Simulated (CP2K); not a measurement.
Consider thiirane at its PBE geometry (Å).

```xyz
7

C     0.7445   -0.0684   -0.0374
C    -0.7445   -0.0422   -0.0678
S    -0.0035    1.1468    1.0947
H     1.2344   -0.9153    0.4443
H     1.2834    0.3547   -0.8859
H    -1.2323    0.3974   -0.9388
H    -1.2818   -0.8730    0.3908
```

Method: CP2K XAS_TDP, all-electron GAPW, PBEh(45%), aug-cc-pVTZ, TDA, GW2X-corrected core level, ZORA, spin–orbit coupling.

Q: Where do the S L₂,₃-edge lines lie, and how strong are they?

Leading lines: S3 165.26 eV. The leading line of an atom is its first one with 35 % of the strongest within 2.5 eV of its lowest line over the strength cut. Core ionisation energies at this level: S3 168.47/168.50/169.60 eV; the 2p½ level lies 1.11 eV above the 2p3/2 pair.

The first six lines of each atom computed with a strength over 0.0003:

```tsv
atom	energy (eV)	states	strength, one atom	above the computed threshold
S3 (bonded to 2 C)	163.86	1	0.0024	
	164.04	1	0.0009	
	164.34	1	0.0015	
	164.51	2	0.0004	
	165.09	3	0.0005	
	165.15	1	0.0010
```

Lines are vertical, at one geometry, with no vibrational structure. GW2X ionisation energies and lines can be off by 1 to 2 eV either way, and a good line position may hide errors that cancel. Rydberg lines, and the discretised continuum above threshold, depend on the basis and the box.

Run time: 44 s on 2 threads of Arm Neoverse V1, shared host (CP2K, core-level spectrum, PBEh(45%), all-electron, C2H4S, 7 atoms, basis aug-cc-pVTZ).

[Banner, clock and machine lines of the logs are left out without a mark of their own.]

[Logs are printed without paths, hosts, clocks, repeated set-up lines and the standing remarks that a program may print on its own settings, such as how far it seeks lower states.]

[Hosts, paths, dates, database ids (printed as entryN), source tags and the programs' standing remarks are cut or masked in the printed files.]
